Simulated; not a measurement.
# 2H-TaS2 monolayer in a perpendicular field, part 2 of 2

What dipole does a perpendicular field induce in the 2H-TaS2 monolayer? A positive field points along +c.

Plane-wave DFT, PBE-D3(BJ), built-in PAW (set soft_1); PAW set soft_1.

So far. Step 2 (Relaxing the slab): The lattice constant a goes from 3.340 to 3.312 Å.

### 3. Atoms held, field 0

A sawtooth potential applies the field, turning back in the middle of the vacuum. With the dipole correction the typed value is the field outside the slab. The induced dipole is small, so the SCF threshold is tight.

The cell differs from the one that the last finished run ended in (c 37.988 → 21.134 Å).

input.yaml reads:

```yaml
crystal:
  lattice:
    - [3.3119161858, 0.0, 0.0]
    - [-1.6559580929, 2.8682035521, 0.0]
    - [0.0, 0.0, 21.1341128421]
  atoms:
    - { symbol: S, position: [0.3333333333, 0.6666666667, 0.4258518002] }
    - { symbol: Ta, position: [0.0, 0.0, 0.5] }
    - { symbol: S, position: [0.3333333333, 0.6666666667, 0.5741481998] }
kpoints:
  mp_grid: { grid: [18, 18, 1] }
  band_path:
    path: [[0, 0, 0], [0.5, 0, 0], [0.33333333, 0.33333333, 0], [0, 0, 0]]
    npoints: 16
hamiltonian:
  xc: pbe
  dispersion: d3bj
  pseudopotentials: { kind: paw, paw: { folder: soft_1 } }
scf:
  occupations: { method: fermi_dirac, width: 0.02585 }
  convergence: { dr2_threshold: 1.0e-10 }
efield:
  axis: 3
  dipole_correction: true
  ramp_position: 0.97
  ramp_width: 0.06
  amplitude: 0
output:
  dos: { projected: true, e_range: [-6, 5] }
  write_potential: true
  write_density: true
  volumetric_format: npy
  elf: true
```

Command:

```console
$ dft run input.yaml --threads 2 --pin off --max-ram 3072MiB --backend cpu --events-out ev --progress --plain --runs-dir out
```

Numbers of over 12 decimals in the logs are rounded to 6 here.

The log of the run:

```text
[...]
Crystal: 3 atoms, lattice volume = 200.758 Å³
Basis set: ecut = 420 eV, 3995 PW (Γ)
Bands: 17, of which v1, the nominal top of the filled ones, is band 13 counted from 1 (12 counted from 0)
Symmetry: 6 space group operations
k-points: 37 of 324 (time reversal used)
[...]
SCF iter   1: F=—  HF=-11741.987162 eV  |F-HF|=—  |Δ(HF+E_count)|=         —  Δρ=2.68e-2  dr2=1.97e0  ethr=3.10e-3  p=0.000 e·Å  D=1.97e-14 V/Å  ΔV_dip=-0.00 eV  dr2_dipole=3.61e-9  V_vac-E_F(+/−)=6.77/6.77 eV  ⟨swp⟩=11.9  Hψ=5311  notcnv=0
efield: sawtooth ramp at fractional position 0.9700 (set: `efield.ramp_position`, or a place that a band, a saddle search or an elastic batch's reference lends), width 0.0600; the density the first Hamiltonian is built on has a dipole p = 0.000 e·Å; the dipole correction subtracts the counter field D = 1.97e-14 V/Å, which shifts the + side's vacuum level by -0.00 eV against the − side's; the planar-averaged density in the ramp window peaks in size at 1.0e-6 e/Å³
[...]
SCF iter   2: F=—  HF=-11741.644450 eV  |F-HF|=—  |Δ(HF+E_count)|=   3.43e-1  Δρ=1.66e-2  dr2=9.60e-1  ethr=3.10e-3  p=-0.000 e·Å  D=-3.44e-7 V/Å  ΔV_dip=0.00 eV  dr2_dipole=2.52e-10  V_vac-E_F(+/−)=5.01/5.01 eV  ⟨swp⟩=3.9  Hψ=2007  notcnv=0  defer=6
[...]
SCF iter  11: F=-11741.403485 eV  HF=-11741.403485 eV  |F-HF|=5.46e-12  |Δ(HF+E_count)|=  6.73e-11  Δρ=8.92e-8  dr2=2.85e-11  ethr=1.00e-12  p=0.000 e·Å  D=3.57e-7 V/Å  ΔV_dip=-0.00 eV  dr2_dipole=2.62e-12  V_vac-E_F(+/−)=5.91/5.91 eV  ⟨swp⟩=3.0  Hψ=1467  notcnv=0
SCF 1 converged in 11 iterations: F = -11741.403485 eV  dr2 = 2.85e-11
[...]
NSCF: frozen V_eff on 49 k-points
efield: sawtooth ramp at fractional position 0.9700 (kept from the solve that this one continues, or follows in the run), width 0.0600; the density the first Hamiltonian is built on has a dipole p = 0.000 e·Å; the dipole correction subtracts the counter field D = 3.57e-7 V/Å, which shifts the + side's vacuum level by -0.00 eV against the − side's; the planar-averaged density in the ramp window peaks in size at 1.1e-6 e/Å³
WARN: The output density's exchange-correlation potential varies sharply where the density is thin. Do not read a vacuum level from v_tot or v_xc, or from such a field of the output density. On a cell that repeats whose density bears no net charge and no dipole along the vacuum's axis use v_es (v_loc + v_h of the components); under efield.dipole_correction with no amplitude use v_es + v_field, which holds any externa [...]
SCF converged after 11 iterations
Free energy (F): -11741.403485 eV
[...]
Internal energy: -11741.398402 eV  (E = F + TS)
E sigma→0 (E₀):  -11741.400944 eV
Entropy (-TS):   -0.005083 eV (-1.694 meV/atom)
Fermi energy:    -1.440151 eV
Dipole field:    D = -0.000002 V/Å  (p = -0.000002 e·Å, saw-weighted, corrected)
Work function:   Φ+ = 5.9138 eV   Φ− = 5.9138 eV
Levels:          The Fermi level and band energies are counted from a zero that moves with the ramp; work functions are not
[...]
--- Band table (eV; the first three rows and the last of 37) ---
  k-point 0: bands = [... 9 lower, -3.0257, -2.6923, -2.6923, -0.4474, 1.8778, 1.8778, 1.9536, 1.9536]
  k-point 1: bands = [... 9 lower, -3.2305, -2.7668, -2.5800, -0.4862, 1.8461, 1.8603, 1.9234, 1.9758]
  k-point 2: bands = [... 9 lower, -3.5953, -2.9652, -2.4944, -0.6232, 1.6804, 1.8198, 1.8485, 2.2387]
  k-point 36: bands = [... 9 lower, -4.8977, -4.1723, -3.2331, -0.7287, 1.0230, 2.8111, 3.3617, 4.5409]
```

Wall time 9.1 s (2 threads of Intel Xeon Platinum 8375C at 2.90GHz (Ice Lake), shared host); peak memory 0.69 GiB; 18 s of CPU time.

The column dr2 measures how far the density is from self-consistency, as an energy; F and HF (Harris–Foulkes) agree once it is small.

Numbers from this step:

| Item | Value |
| --- | --- |
| energy at zero smearing | -11741.4009 eV |
| work function, upper face | 5.914 eV |
| dipole along the normal | -2.02e-6 e·Å |

Running mean over a fixed 2.8 Å (it still follows the layers) of the planar mean; the ramp of the sawtooth is left out. The electron's electrostatic potential energy less the Fermi level by z:

```csv
z (Å),electron's electrostatic potential energy less the Fermi level (eV)
2.94,5.91
3.38,5.91
3.82,5.91
4.11,5.91
4.55,5.91
4.99,5.91
5.43,5.91
5.87,5.89
6.16,5.86
6.60,5.69
7.04,5.01
7.49,3.29
7.93,1.18
8.37,-0.779
8.66,-2.20
9.10,-5.11
9.54,-8.05
9.98,-9.34
10.42,-9.37
10.71,-9.37
11.15,-9.34
11.59,-8.05
12.03,-5.11
12.47,-2.20
12.77,-0.779
13.21,1.18
13.65,3.29
14.09,5.01
14.53,5.69
14.97,5.86
15.26,5.89
15.70,5.91
16.14,5.91
16.58,5.91
17.02,5.91
17.32,5.91
17.76,5.91
18.20,5.91
```

The density of states has structure finer than the step of the table below, so its rows give means over 0.2 eV, whole bins alone (the curve runs from -6 to 1.99 eV). Peaks (eV: height): -4.10: 4.99, -3.71: 7.38, -2.94: 6.96, -2.88: 7.10, -1.53: 8.42, -1.45: 5.19, -0.10: 4.32.

Table of density of states by energy, zero at the Fermi level; means over each step:

```csv
energy (eV),density of states (states/eV a cell)
-5.8,0.222
-5.6,1.26
-5.4,1.62
-5.2,1.99
-5.0,2.83
-4.8,3.00
-4.6,1.24
-4.4,1.70
-4.2,1.88
-4.0,2.54
-3.8,5.54
-3.6,1.45
-3.4,1.10
-3.2,1.06
-3.0,2.65
-2.8,4.72
-2.6,2.10
-2.4,1.96
-2.2,2.12
-2.0,2.28
-1.8,2.93
-1.6,4.41
-1.4,3.85
-1.2,2.36
-1.0,1.99
-0.8,0
-0.6,0
-0.4,0.669
-0.2,2.82
0.0,2.52
0.2,1.45
0.4,1.04
0.6,0.778
0.8,0.461
1.0,0.214
1.2,0
```

Projected DOS per atom over height of the atomic layer and energy from the Fermi level. Layers: S Ta S from below.

Ten even steps from '0' (0.00 states/eV) to '9' (1.83 states/eV), each cell a mean:
```
000
000
000
020
040
191
040
000
505
929
535
333
333
868
212
646
646
323
343
444
222
000
```
Columns: height of the atomic layer (Å) from 9 to 12.1; rows upwards: energy from the Fermi level (eV) from -5.96 to 1.96.

Electronic bands along the path, in eV, zero at the Fermi level:

```csv
point,band 9,band 10,band 11,band 12,band 13,band 14,band 15,band 16
Γ,-2.39,-1.59,-1.25,-1.25,0.99,3.32,3.32,3.39
halfway,-3.23,-2.22,-1.74,-1.27,0.01,3.11,3.17,3.70
M,-3.80,-2.89,-1.58,-1.20,-0.27,3.73,4.10,4.47
halfway,-3.73,-2.88,-2.46,-1.61,0.20,3.26,4.35,4.62
K,-3.91,-3.46,-2.73,-1.79,0.71,2.46,4.25,4.80
halfway,-3.39,-2.81,-1.96,-1.05,-0.05,2.80,3.55,3.64
Γ,-2.39,-1.59,-1.25,-1.25,0.99,3.32,3.32,3.39
```

ELF in the ca plane at fractional y = 0.667, with atoms of S within 0.2 Å of it. It is the smooth field of the valence electrons, not physical close to the nuclei.

Values, 5 rows by 16 columns, each cell a mean:
```
0.00 0.00 0.00 0.00 0.00 0.01 0.10 0.25 0.21 0.21 0.25 0.09 0.01 0.00 0.00 0.00
0.00 0.00 0.00 0.00 0.00 0.09 0.44 0.61 0.29 0.29 0.62 0.44 0.09 0.00 0.00 0.00
0.00 0.00 0.00 0.00 0.03 0.41 0.86 0.56 0.51 0.52 0.56 0.86 0.40 0.03 0.00 0.00
0.00 0.00 0.00 0.00 0.04 0.48 0.88 0.34 0.51 0.52 0.34 0.89 0.46 0.03 0.00 0.00
0.00 0.00 0.00 0.00 0.01 0.21 0.69 0.77 0.39 0.41 0.77 0.68 0.20 0.01 0.00 0.00
```
Columns run along c (16.0 Å, from fractional 0.08 to 0.84 of the cell), rows up along a (3.3 Å). Atoms in or near the plane, at fractional coordinates: S at (0.43, 0.33), S at (0.57, 0.33).

Valence density in the ca plane at fractional y = 0.667, with atoms of S within 0.2 Å of it. It is the smooth field of the valence electrons, not physical close to the nuclei.

Ten even steps from '0' (0.0 e/Å³) to '9' (1.1 e/Å³), each cell a mean:
```
00000000000000000001122354221100000000000000
00000000000000000000112354211100000000000000
00000000000000000012232333233210000000000000
00000000000000000135764322357641000000000000
00000000000000000269897322588883100000000000
00000000000000000388378322694595100000000000
00000000000000000378687322697794100000000000
00000000000000000148986322479862000000000000
00000000000000000013443333344421000000000000
```
Columns run along c (16.0 Å, from fractional 0.08 to 0.84 of the cell), rows up along a (3.3 Å). Atoms in or near the plane, at fractional coordinates: S at (0.43, 0.33), S at (0.57, 0.33).

Electrostatic potential energy in the ca plane at fractional y = 0.667, with atoms of S within 0.2 Å of it. With pseudopotentials it is smooth inside the atoms' cores, unlike the true potential.

Ten even steps from '0' (-39 eV) to '9' (4 eV), each cell a mean:
```
99999999999999999999987655789999999999999999
99999999999999999999987645789999999999999999
99999999999999999998888766788899999999999999
99999999999999999985467777765579999999999999
99999999999999999850015888720038999999999999
99999999999999999830103888600007999999999999
99999999999999999840004888610017999999999999
99999999999999999973136888752258999999999999
99999999999999999998778767787789999999999999
```
Columns run along c (16.0 Å, from fractional 0.08 to 0.84 of the cell; values clipped at the 3rd and 97th percentile), rows up along a (3.3 Å). Atoms in or near the plane, at fractional coordinates: S at (0.43, 0.33), S at (0.57, 0.33).

The work function of the upper face is 5.91 eV.

### 4. Atoms held, field 0.1 V/Å

Changes to input.yaml since step 3:

```diff
@@ -24,7 +24,6 @@
   dipole_correction: true
-  ramp_position: 0.97
-  ramp_width: 0.06
-  amplitude: 0
+  ramp_position: 0.929
+  ramp_width: 0.142
+  amplitude: 0.1
 output:
-  dos: { projected: true, e_range: [-6, 5] }
   write_potential: true
@@ -32,2 +31 @@
   volumetric_format: npy
-  elf: true
```

The log of the run:

```text
[...]
Crystal: 3 atoms, lattice volume = 200.758 Å³
Basis set: ecut = 420 eV, 3995 PW (Γ)
Bands: 17, of which v1, the nominal top of the filled ones, is band 13 counted from 1 (12 counted from 0)
Symmetry: 6 space group operations
k-points: 37 of 324 (time reversal used)
[...]
--- Band table (eV; the first three rows and the last of 37) ---
  k-point 0: bands = [... 9 lower, -3.0262, -2.6927, -2.6927, -0.4478, 1.8773, 1.8773, 1.9534, 1.9534]
  k-point 1: bands = [... 9 lower, -3.2309, -2.7672, -2.5804, -0.4865, 1.8443, 1.8612, 1.9228, 1.9757]
  k-point 2: bands = [... 9 lower, -3.5956, -2.9655, -2.4948, -0.6235, 1.6793, 1.8197, 1.8481, 2.2383]
  k-point 36: bands = [... 9 lower, -4.8981, -4.1726, -3.2333, -0.7290, 1.0226, 2.8106, 3.3613, 4.5405]
[key lines of the parts left out:]
SCF converged after 11 iterations
Free energy (F): -11741.404827 eV
Fermi energy:    -1.440475 eV
Dipole field:    D = 0.024184 V/Å  (p = 0.026832 e·Å, saw-weighted, corrected)
```

Run time: 8.8 s. Hardware: 2 threads; peak memory 0.59 GiB.

The dipole is 0.0268 e·Å.

### 5. Single point, field -0.1 V/Å

Changes to input.yaml since step 4:

```diff
@@ -26,3 +26,3 @@
   ramp_width: 0.142
-  amplitude: 0.1
+  amplitude: -0.1
 output:
```

The log of the run:

```text
[...]
Crystal: 3 atoms, lattice volume = 200.758 Å³
Basis set: ecut = 420 eV, 3995 PW (Γ)
Bands: 17, of which v1, the nominal top of the filled ones, is band 13 counted from 1 (12 counted from 0)
Symmetry: 6 space group operations
k-points: 37 of 324 (time reversal used)
[...]
--- Band table (eV; the first three rows and the last of 37) ---
  k-point 0: bands = [... 9 lower, -3.0262, -2.6927, -2.6927, -0.4478, 1.8773, 1.8773, 1.9534, 1.9534]
  k-point 1: bands = [... 9 lower, -3.2309, -2.7672, -2.5804, -0.4865, 1.8443, 1.8612, 1.9228, 1.9757]
  k-point 2: bands = [... 9 lower, -3.5956, -2.9655, -2.4948, -0.6235, 1.6793, 1.8197, 1.8481, 2.2383]
  k-point 36: bands = [... 9 lower, -4.8981, -4.1726, -3.2333, -0.7290, 1.0226, 2.8106, 3.3613, 4.5405]
[key lines of the parts left out:]
SCF converged after 11 iterations
Free energy (F): -11741.404827 eV
Fermi energy:    -1.440475 eV
Dipole field:    D = -0.024184 V/Å  (p = -0.026831 e·Å, saw-weighted, corrected)
```

It took 8.8 s on 2 threads; peak memory 0.59 GiB.

The dipole is -0.0268 e·Å.

### 6. Response, atoms held

This step: plane-wave DFT, PBE-D3(BJ), built-in PAW (set soft_1); response to a field along the normal, atoms held; PAW set soft_1.

The dipoles give the slope, and the difference of two potentials shows where the field is screened.

Numbers from this step:

* equivalent conductor thickness p/(ε₀AE): 5.111 Å
* distance between the outer atoms: 3.134 Å

Table of dipole of the cell by applied field:

```csv
applied field (V/Å),dipole of the cell (e·Å)
-0.1000,-0.0268
0.0000,-2.0e-6
0.1000,0.0268
```

Local field over the applied field, running mean. From the potentials at -0.1 and 0.1 V/Å; running mean over 2.5 Å. The local field over applied field by z:

z (Å), local field over applied field and a bar:
```
      4.5      0.999 ##############################
      5.0      0.998 ##############################
      5.5      0.992 ##############################
      6.0      0.975 #############################
      6.5      0.930 ############################
      7.0      0.829 #########################
      7.5      0.673 ####################
      8.0      0.495 ##############
      8.5      0.313 #########
      9.0      0.164 ####
      9.5      0.082 #
     10.0      0.051 #
     10.5      0.034 
     11.0      0.045 
     11.5      0.071 #
     12.0      0.135 ###
     12.5      0.268 #######
     13.0      0.446 #############
     13.5      0.626 ##################
     14.0      0.792 ########################
     14.5      0.909 ###########################
     15.0      0.967 #############################
     15.5      0.989 ##############################
     16.0      0.997 ##############################
     16.5      0.999 ##############################
     17.0      1.000 ##############################
```

Electrons, planar mean, per unit field. Table of induced electron density by z:

```csv
z (Å),induced electron density (e/Å³ per V/Å)
4.5,2.8e-6
5.0,9.7e-6
5.5,3.3e-5
6.0,1.1e-4
6.5,3.3e-4
7.0,9.4e-4
7.5,0.00228
8.0,0.00378
8.5,0.00232
9.0,7.5e-4
9.5,6.8e-4
10.0,-0.00106
10.5,-1.6e-4
11.0,0.00107
11.5,-1.9e-4
12.0,-9.3e-4
12.5,-0.00151
13.0,-0.00379
13.5,-0.00276
14.0,-0.00121
14.5,-4.4e-4
15.0,-1.5e-4
15.5,-4.6e-5
16.0,-1.3e-5
16.5,-3.9e-6
17.0,-1.1e-6
```

By hand: between -0.1 and 0.1 V/Å the dipole changes by 0.05366 e·Å, a slope of 0.2683 e·Å²/V. A perfect conductor of thickness t has p = ε₀AEt, so t = 180.95 × 0.2683 / 9.499 = 5.11 Å (e/ε₀ = 180.95 V·Å, A in Å²).

The induced dipole is that of a conductor 5.11 Å thick.

### 7. What came out

```yaml
gap_without_field: none
work_function_upper_face: 5.91 eV
equivalent_conductor_thickness_atoms_held: 5.11 Å
```

The induced dipole equals that of a perfect conductor 5.11 Å thick, while the outer atoms lie 3.13 Å apart. There is no gap over 0.03 eV, with or without the field. The first relaxation ran with spin and lost its moment, and the later runs have none; other magnetic states were not tried. Spin-orbit coupling is left out, which matters for the bands of elements this heavy.

[Logs are printed without paths, hosts, clocks, repeated set-up lines and the standing remarks that a program may print on its own settings, such as how far it seeks lower states.]

[Hosts, paths, dates, database ids (printed as entryN), source tags and the programs' standing remarks are cut or masked in the printed files.]

[Maps of the electrostatic potential energy from the program leave out the sawtooth potential of an applied field or a dipole correction, so their vacuum need not be flat; planar profiles and work functions include it.]

[The density of states shown here was stored with 400 of the rows of the run's finer table, so its peaks can read low, often by over a quarter, or be missed, and its means over a window can be off by a tenth or more.]
